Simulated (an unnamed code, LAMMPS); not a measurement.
# N in place of C at several sites of crystal/amorphous interface of Si with 5 % C on Si sites, (110) (192 atoms), part 2 of 3

At which site of crystal/amorphous interface of Si with 5 % C on Si sites, (110) (192 atoms) does N in place of C cost least, and what about the site decides it?

unnamed code; Kohn-Sham DFT, PBE, PAW (set soft_2), plane waves.

The cell: 182 Si and 10 C. The starting topology of bonds comes from the classical model. Only the Γ point is sampled, in a cell whose shortest periodic width is 11 Å.

So far. Step 2 (Single point at the start): The r.m.s. force at the start is 0.66 eV/Å. Step 3 (Relaxation): The relaxation converged after 29 steps, 16.5 eV below its start, with a largest force component of 0.029 eV/Å.

## 4. Single point at the relaxed geometry

The electronic structure is read at the final geometry, in a run of its own.

Contents of input.yaml:

```yaml
crystal:
  lattice:
    - [10.864, 0.0, 0.0]
    - [0.0, 15.36402, 0.0]
    - [0.0, 0.0, 23.29738]
  atoms:
    - { symbol: Si, position: [0.25344, 0.19235, 0.05076] }
    - { symbol: Si, position: [0.37009, 0.1967, 0.13553] }
    - { symbol: Si, position: [0.51171, 0.56706, 0.12867] }
    - { symbol: Si, position: [0.61636, 0.57126, 0.21863] }
    - { symbol: Si, position: [0.48901, 0.32308, 0.1394] }
    - { symbol: Si, position: [0.61628, 0.32805, 0.21899] }
    [... 180 atom lines left out ...]
    - { symbol: Si, position: [0.03736, 0.84515, 0.95977] }
    - { symbol: Si, position: [0.91098, 0.75579, 0.68224] }
    - { symbol: Si, position: [0.00936, 0.07733, 0.96416] }
    - { symbol: Si, position: [0.20206, 0.90099, 0.90265] }
    - { symbol: Si, position: [0.1125, 0.55115, 0.71894] }
    - { symbol: Si, position: [0.78289, 0.95509, 0.48273] }
kpoints:
  mp_grid: { grid: [1, 1, 1] }
hamiltonian:
  xc: pbe
scf:
  occupations: { method: fermi_dirac, width: 0.05 }
output:
  forces: true
  stress: true
  populations: intrinsic
  dos:
    method: { smearing: { sigma: 0.15 } }
    de: 0.1
    projected:
      site_lists:
        C: [C]
        Si: [Si]
        crystal: [0, 1, 2, 3, 4, 5, 6, 7, 8, 9, 10, 11, 12, 13, 14, 15, 16, 17, 18, 19, 20, 21, 22, 23, 24, 25, 26, 27, 28, 29, 30, 31, 32, 33, 34, 35, 36, 37, 38, 39, 40, 41, 42, 43, 44, 45, 46, 47, 48, 49, 50, 51, 52, 53, 54, 55, 56, 57, 58, 59, 60, 61, 62, 63]
  eigenvalues: true
  write_density: true
  write_potential: true
  volumetric_format: npy
```

Command:

```sh
dft run input.yaml --threads 4 --pin off --max-ram 8192MiB --backend cpu --events-out ev --progress --plain --runs-dir out
```

Numbers of over 12 decimals in the logs are rounded to 6 here.

Log:

```text
[...]
Crystal: 192 atoms, lattice volume = 3888.676 Å³
Basis set: ecut = 420 eV, 75979 PW (Γ), exchange–correlation on 150×216×320 points (8 copies of the dense FFT grid, shifted against one another)
Bands: 576, of which v1, the nominal top of the filled ones, is band 384 counted from 1 (383 counted from 0)
Symmetry: 1 space group operations
[...]
k-points: 1
[...]
SCF iter   1: F=—  HF=-118186.490644 eV  |F-HF|=—  |Δ(HF+E_count)|=         —  Δρ=4.31e-3  dr2=2.76e0  ethr=1.77e-3  ⟨swp⟩=6.0  Hψ=2662  notcnv=0  defer=107
[...]
SCF iter  13: F=-118186.218610 eV  HF=-118186.218610 eV  |F-HF|=2.40e-8  |Δ(HF+E_count)|=   6.10e-9  Δρ=3.34e-7  dr2=3.12e-8  ethr=1.30e-11  ⟨swp⟩=20.0  Hψ=4984  notcnv=0
SCF 1 converged in 13 iterations: F = -118186.218610 eV  dr2 = 3.12e-8
[...]
SCF converged after 13 iterations
Free energy (F): -118186.218610 eV
[...]
Internal energy: -118185.997311 eV  (E = F + TS)
E sigma→0 (E₀):  -118186.107960 eV
Entropy (-TS):   -0.221299 eV (-1.153 meV/atom)
Fermi energy:    5.854544 eV
[...]
--- Forces (eV/Å), atoms counted from 1 ---
  atom   1  Si     0.00248745     0.00060006     0.00206121
  atom   2  Si    -0.00240608    -0.00103164    -0.00137306
  atom   3  Si     0.00168888    -0.00101529    -0.00188251
  atom   4  Si    -0.00047458     0.00155854     0.00209727
  atom   5  Si    -0.00033168     0.00109217     0.00045477
  atom   6  Si     0.00013669    -0.00077544     0.00055615
  atom   7  Si    -0.00215356     0.00102550    -0.00011612
  atom   8  Si    -0.00072679    -0.00160175    -0.00023593
  atom   9  Si    -0.00125967     0.00109890     0.00030557
  atom  10  Si    -0.00074119    -0.00147138    -0.00289362
  atom  11  Si     0.00009117     0.00182536     0.00075335
  atom  12  Si    -0.00052428    -0.00096088     0.00066257
  atom  13  Si     0.00039080     0.00000839    -0.00047745
  atom  14  C     -0.00086281     0.00101354     0.00147345
[...]
atom 191  Si     0.00114264    -0.00269624    -0.00144721
  atom 192  Si    -0.00150305    -0.00104800     0.00018421
  max |Σ_I F_I| component: 1.95e-5 eV/Å
--- Stress (GPa, compression-positive) ---
       -2.152262       1.171185       0.306436
        1.171185      -1.588979      -1.708526
        0.306436      -1.708526       0.203643
  P = ⅓ Tr σ = -1.1792 GPa (-11.792 kbar)
--- Band table (eV) ---
[...]
--- intrinsic populations: 192 sites ---
  site symbol       q [e]
     0     Si      3.9943
     1     Si      3.9922
     2     Si      3.7269
[...]
191     Si      3.7258
  spilling = -0.000000 (of n_electrons = 768.000000)
```

The job ended after 1.9 min (4 threads of Arm Neoverse V2, shared host; peak memory 5.3 GiB).

Numbers from this run:

```yaml
free_energy: -118186.2186 eV
free_energy_per_atom: -615.5532 eV/atom
scf_cycles: 13
pressure: -1.179 GPa
r_m_s_force_component: 0.00391 eV/Å
longest_force: 0.03033 eV/Å
fermi_energy: 5.855 eV
levels_partly_filled_by_over_2_per_cent: 5
```

Intrinsic-atomic-orbital charges by element and coordination:

```csv
element,coordination,atoms,mean charge (e),spread,least,most
C,all,10,-0.876,0.0516,-0.944,-0.783
C,3,6,-0.896,0.0539,-0.944,-0.783
C,4,4,-0.847,0.0294,-0.878,-0.807
Si,all,182,0.0481,0.136,-0.102,0.611
Si,3,3,0.115,0.209,-0.102,0.397
Si,4,178,0.0477,0.134,-0.0986,0.611
Si,5,1,-0.0783,0,-0.0783,-0.0783
```

Charge against the make-up of the first shell:

```csv
C neighbours of Si,atoms,mean charge (e)
0,152,-0.009
1,26,0.305
2,4,0.553
```

By region:

```csv
region,atoms,mean length of the force (eV/Å),net charge (e)
crystal,64,0.002,0.31
amorphous,128,0.006,-0.31
```

States in the cell by windows of 1 eV, zero at the Fermi level; the larger projections on atomic orbitals stand beside the total:

```csv
from (eV),to (eV),total,Si p,crystal,Si s,C p
-15,-14,0.0,0.0,0.0,0.0,0.0
-14,-13,6.2,1.4,1.8,2.3,0.0
-13,-12,12.0,2.8,2.4,4.2,0.1
-12,-11,16.6,3.5,5.2,11.6,0.1
-11,-10,45.9,13.0,16.1,31.5,0.6
-10,-9,54.4,16.3,20.8,36.3,1.1
-9,-8,48.6,16.3,14.5,29.7,1.8
-8,-7,54.1,21.9,18.5,28.8,2.5
-7,-6,51.5,25.1,17.3,22.9,2.6
-6,-5,52.4,29.1,16.9,19.2,3.3
-5,-4,60.5,43.9,18.2,10.4,5.4
-4,-3,98.8,82.5,37.5,9.2,5.9
-3,-2,102.5,89.1,33.4,6.8,5.2
-2,-1,115.5,104.7,39.3,5.3,3.5
-1,0,49.0,41.2,11.3,2.5,3.7
0,1,24.9,15.2,6.2,5.4,1.8
1,2,80.5,47.9,21.3,20.5,1.4
2,3,114.4,69.8,32.6,22.3,1.9
```

The levels nearest the highest filled one (over half full), pooled over k-points and spins:

```csv
level less the highest filled one (eV),occupation
-0.296,2.00
-0.283,2.00
-0.212,1.99
-0.161,1.96
-0.101,1.88
0,1.33
0.0908,0.492
0.137,0.23
0.177,0.109
0.267,0.019
0.601,0
0.671,0
```

Planar average of the electrostatic potential energy along the normal, with the Fermi level as zero, after a running mean with a triangular window 4 Å wide at its base:

```csv
height (Å),potential energy (eV)
0.0,-4.95
0.7,-4.80
1.3,-4.87
2.0,-4.92
2.6,-4.94
3.3,-4.88
3.9,-4.81
4.7,-4.84
5.2,-4.89
6.0,-4.85
6.6,-4.88
7.3,-4.91
8.0,-4.97
8.6,-5.02
9.3,-4.63
9.9,-4.26
10.6,-4.03
11.2,-4.21
11.9,-4.66
12.5,-4.69
13.3,-4.22
13.8,-3.90
14.6,-3.88
15.1,-4.32
15.9,-4.76
16.6,-4.51
17.2,-4.02
17.9,-3.57
18.5,-3.66
19.2,-4.06
19.8,-4.22
20.5,-4.31
21.1,-4.51
21.8,-4.85
22.4,-5.08
23.2,-5.00
```

Valence density in the cb plane at fractional x = 0.247, with atoms of Si and C within 0.2 Å of it. It is the smooth field of the valence electrons, not physical close to the nuclei.

Ten steps, logarithmic in the rise over the least value, from '0' (0.0 e/Å³) to '9' (1.6 e/Å³), each cell a mean:
```
56676567776566542111112345677654323456655444
55666666665555432222334456655665444566676655
34456654433333323344556666766776656666676654
22455543211112234566666655556777667766655433
24567654221223455666665443344666456654332212
56899864334455666665543334455566666532111123
67999976556665676543222345666655554443333334
55778876667765665421001346776543345566554445
33345666666667765310001235565432245666665444
11235666655567765320001234443211235666654322
22345555555665566432223455543211124566543211
44566665556665566544345667654211234555543223
67899976555556665544456666664323456666543334
67899976544333333334455667765445667776543345
45677654322222223333334567776666666664322223
33455432111233444443222356655676655543210012
34555543211234556665422245666665444333211012
45666665321234566676432234566543234454432223
56664566432235676666432123344333345666654445
56666665433346777654322233333233456655665445
34556654323456666542223455544333456666654434
22344443234566654321123567665433345676543222
22344444455666543211123566765433234555432112
44566666666666543211112345666543223455443223
```
Columns run along c (16.0 Å, from fractional 0.31 to 1.00 of the cell), rows up along b (15.4 Å). Atoms in or near the plane, at fractional coordinates: Si at (0.38, 0.21), C at (0.37, 0.45), Si at (0.88, 0.17), Si at (0.82, 0.81), Si at (0.75, 0.33), Si at (0.52, 0.70), Si at (0.53, 0.54), Si at (0.75, 0.92).

Electrostatic potential energy in the cb plane at fractional x = 0.247, with atoms of Si and C within 0.2 Å of it. With pseudopotentials it is smooth inside the atoms' cores, unlike the true potential.

Values in eV, 13 rows by 16 columns, each cell a mean:
```
  5 -24 -19  -9 -17   7   9   9   8  -6 -23   5   8  -3   1   6
  8   4   5   9   9   9   7   4   1  -4 -19  -5  -1 -17  -8   7
  8   1   6   9   8   6  -2   3   5   7   5 -29 -20   7   8   9
  3 -28   2   5 -21 -17   6   8   8  -2   0   5   6   7   9   8
  9   6 -14  -2 -12  -8   9  10   9   3   4   9   3 -21   1   8
  9   7   4   6 -12 -20   7  10   8   7   9   9   6  -4   6   9
  5  -9   2   5  -7 -14   6   7 -10 -12   8   9   6   2   8   9
  3 -19   3   7   9   9   8   8  -4  -7   2   2  -7   4   9   8
  8   7   9  10   9   9   7   9   8 -15 -35   2   3   8  10   9
  6 -14  -2   9   9  -7 -21   6   9   4  -1   8   8   6   9   9
  4 -27 -10   9   6  -3  -7   8   9   9   9   8  -9 -33   2   7
  9   7   8   9   2  -2   8  10   7   4   7   9   2  -8   7   9
  8   1   2  -7 -15   6   9  10   8   3   5   9   8   6   9   9
```
Columns run along c (16.0 Å, from fractional 0.31 to 1.00 of the cell; values clipped at the 3rd and 97th percentile), rows up along b (15.4 Å). Atoms in or near the plane, at fractional coordinates: Si at (0.38, 0.21), C at (0.37, 0.45), Si at (0.88, 0.17), Si at (0.82, 0.81), Si at (0.75, 0.33), Si at (0.52, 0.70), Si at (0.53, 0.54), Si at (0.75, 0.92).

Counting bands leaves a spacing of only 0.091 eV (at Γ alone), which the smearing bridges: 5 levels are partly filled by over 2 %, so a gap, if any, is small at this level. Mean intrinsic-atomic-orbital charges: C -0.88, Si +0.05 e. The charge on Si changes by +0.301 e for each C neighbour that takes the place of another kind, on average. By these charges the region 'crystal' has given 0.31 e to 'amorphous'; where the regions aren't neutral units, this includes their ionic charge. Within 0.4 eV of the Fermi level the largest share is Si p (73 % of the projected weight).

## 5. N on a site of C, site C97

The site has 3 bonded neighbours (Si3) at 1.84 Å on average, by cutoffs that count no bonds between two metal atoms or like ions, in the amorphous. The change is made in the relaxed cell and the atoms are relaxed again.

Contents of input.yaml:

```yaml
crystal:
  lattice:
    - [10.864, 0.0, 0.0]
    - [0.0, 15.36402, 0.0]
    - [0.0, 0.0, 23.29738]
  atoms:
    [... atom lines 1 to 93 left out ...]
    - { symbol: Si, position: [0.33799, 0.47415, 0.8836] }
    - { symbol: Si, position: [0.98089, 0.50651, 0.6413] }
    - { symbol: Si, position: [0.17782, 0.39785, 0.83574] }
    - { symbol: "N", position: [0.26767, 0.73241, 0.3662] }
    - { symbol: Si, position: [0.60509, 0.85985, 0.48603] }
    - { symbol: Si, position: [0.53116, 0.01524, 0.67527] }
    - { symbol: Si, position: [0.42336, 0.90892, 0.53424] }
    [... atom lines 101 to 192 left out ...]
kpoints:
  mp_grid: { grid: [1, 1, 1] }
hamiltonian:
  xc: pbe
scf:
  occupations: { method: fermi_dirac, width: 0.05 }
output:
  forces: true
  eigenvalues: true
relax:
  f_tol: 0.05
  max_steps: 90
```

Log:

```text
[...]
Crystal: 192 atoms, lattice volume = 3888.676 Å³
Basis set: ecut = 420 eV, 75979 PW (Γ), exchange–correlation on 150×216×320 points (8 copies of the dense FFT grid, shifted against one another)
Bands: 577, of which v1, the nominal top of the filled ones, is band 385 counted from 1 (384 counted from 0)
Symmetry: 1 space group operations
[...]
k-points: 1
[...]
SCF iter   1: F=—  HF=-118321.517365 eV  |F-HF|=—  |Δ(HF+E_count)|=         —  Δρ=4.17e-3  dr2=2.56e0  ethr=1.77e-3  ⟨swp⟩=6.0  Hψ=2670  notcnv=0  defer=108
[...]
SCF iter   9: F=-118321.269933 eV  HF=-118321.269967 eV  |F-HF|=3.42e-5  |Δ(HF+E_count)|=   6.96e-6  Δρ=1.11e-5  dr2=3.86e-5  ethr=8.13e-9  ⟨swp⟩=14.0  Hψ=3838  notcnv=0
SCF 1 converged in 9 iterations: F = -118321.269933 eV  dr2 = 3.86e-5
[...]
relax step   1: F+E_penalty+E_count = -118321.26993316 eV  Δ(F+E_penalty+E_count) = +0.000e0 eV  max|allowed force component| = 6.558e-1 eV/Å  Δτ_max = 0.0000 Å  (9 SCF iters, dr2 threshold 6.25e-5 eV, accepted)
[...]
relax step   2: F+E_penalty+E_count = -118321.36174812 eV  Δ(F+E_penalty+E_count) = -9.181e-2 eV  max|allowed force component| = 5.106e-1 eV/Å  Δτ_max = 0.1111 Å  (6 SCF iters, dr2 threshold 2.69e-5 eV, accepted)
[...]
relax step   3: F+E_penalty+E_count = -118321.39575016 eV  Δ(F+E_penalty+E_count) = -3.400e-2 eV  max|allowed force component| = 2.463e-1 eV/Å  Δτ_max = 0.0329 Å  (6 SCF iters, dr2 threshold 1.63e-5 eV, accepted)
relax step   4: F+E_penalty+E_count = -118321.40260547 eV  Δ(F+E_penalty+E_count) = -6.855e-3 eV  max|allowed force component| = 5.326e-2 eV/Å  Δτ_max = 0.0240 Å  (7 SCF iters, dr2 threshold 1.41e-5 eV, accepted)
[...]
relax step   5: F+E_penalty+E_count = -118321.40387064 eV  Δ(F+E_penalty+E_count) = -1.265e-3 eV  max|allowed force component| = 3.949e-2 eV/Å  Δτ_max = 0.0098 Å  (9 SCF iters, accepted)
SCF converged after 9 iterations
Free energy (F): -118321.403871 eV
[...]
Internal energy: -118321.174446 eV  (E = F + TS)
E sigma→0 (E₀):  -118321.289158 eV
Entropy (-TS):   -0.229425 eV (-1.195 meV/atom)
Fermi energy:    5.876577 eV
[...]
--- Forces (eV/Å), atoms counted from 1 ---
  atom   1  Si     0.00039090     0.00043574     0.00088166
  atom   2  Si     0.00011139    -0.00005334     0.00062249
  atom   3  Si    -0.00789091    -0.00023063    -0.00154992
  atom   4  Si     0.01237551     0.00017695     0.00137132
  atom   5  Si    -0.00143982     0.00165326    -0.00139027
  atom   6  Si     0.00168412    -0.00218631    -0.00059556
  atom   7  Si     0.00020340     0.00001309    -0.00055762
  atom   8  Si     0.00042119     0.00024664     0.00083068
  atom   9  Si    -0.00159523     0.00123113    -0.00211122
  atom  10  Si     0.00569981     0.00010353    -0.00579604
  atom  11  Si    -0.00064277     0.00064005    -0.00027235
  atom  12  Si    -0.00136057    -0.00112317     0.00176548
  atom  13  Si    -0.03867452     0.00076479     0.01899708
  atom  14  C      0.00461003     0.00161680    -0.00001880
[...]
atom 191  Si     0.00064984     0.00014813    -0.00063829
  atom 192  Si     0.00030938    -0.00022988    -0.00014815
  max |Σ_I F_I| component: 7.02e-6 eV/Å
--- Band table (eV) ---
[...]
--- Relaxed structure (5 steps of the walk, 5 accepted, 0 SCFs on fresh bases) ---
  F+E_penalty+E_count = -118321.40387064 eV   max|allowed force component| = 3.949e-2 eV/Å
  atoms:
    - { symbol: Si, position: [0.253499, 0.192423, 0.050898] }
    - { symbol: Si, position: [0.369997, 0.196562, 0.135733] }
    - { symbol: Si, position: [0.511586, 0.566888, 0.128845] }
    - { symbol: Si, position: [0.614690, 0.571788, 0.218969] }
[...]
- { symbol: Si, position: [0.783730, 0.954912, 0.482801] }
```

The job ended after 8.2 min (4 threads; peak memory 5.2 GiB).

The relaxation converged after 5 steps, 0.134 eV below its start, with a largest force component of 0.039 eV/Å.

The surroundings of the N atom, after relaxation, nearest first, numbered as they follow in the input and with coordinates relative to it.

```csv
atom,x,y,z,distance (Å),bonds
N97,0.00,0.00,0.00,0.00,3
Si68,0.28,-1.29,1.20,1.79,4
Si24,0.94,-0.29,-1.50,1.79,4
Si172,-1.34,1.17,0.33,1.81,4
Si27,2.42,1.52,-1.44,3.20,4
C167,1.74,-2.49,1.06,3.22,3
Si142,-1.60,-2.88,0.53,3.34,4
Si134,-2.33,0.44,2.45,3.41,4
Si165,-0.30,-0.60,3.46,3.52,4
Si59,-2.95,1.32,-1.47,3.55,4
Si23,-0.28,-0.54,-3.50,3.55,4
Si13,2.13,-2.38,-1.59,3.57,4
Si101,-0.57,3.50,0.48,3.57,4
```

The column of bonds counts only the pairs Si-Si within 2.71 Å, Si-C within 2.28 Å, Si-N within 2.22 Å; other neighbours, such as metal atoms beside each other in a compound, aren't counted, and periodic images can show an atom twice.

The largest move is 0.13 Å, by C167.

## 6. N on a site of C, site C127

The site has 3 bonded neighbours (Si3) at 1.83 Å on average, in the amorphous. 

Input and log are left out; they have the form of those shown for this kind of step.

It took 7.9 min on 4 threads of Arm Neoverse V2, shared host; peak memory 5.2 GiB; 31 min of CPU time.

The relaxation converged after 5 steps, 0.0953 eV below its start, with a largest force component of 0.028 eV/Å.

## 7. N on a site of C, site C167

The site has 3 bonded neighbours (Si3) at 1.89 Å on average, in the amorphous. 

Input and log are left out; they have the form of those shown for this kind of step.

The job ended after 6.6 min (4 threads of Arm Neoverse V2, shared host; peak memory 5.1 GiB).

The relaxation converged after 4 steps, 0.191 eV below its start, with a largest force component of 0.038 eV/Å.

(Continued in part 3 of 3.)

[Logs are printed without paths, hosts, clocks, repeated set-up lines and the standing remarks that a program may print on its own settings, such as how far it seeks lower states.]

[Hosts, paths, dates, database ids (printed as entryN), source tags and the programs' standing remarks are cut or masked in the printed files.]
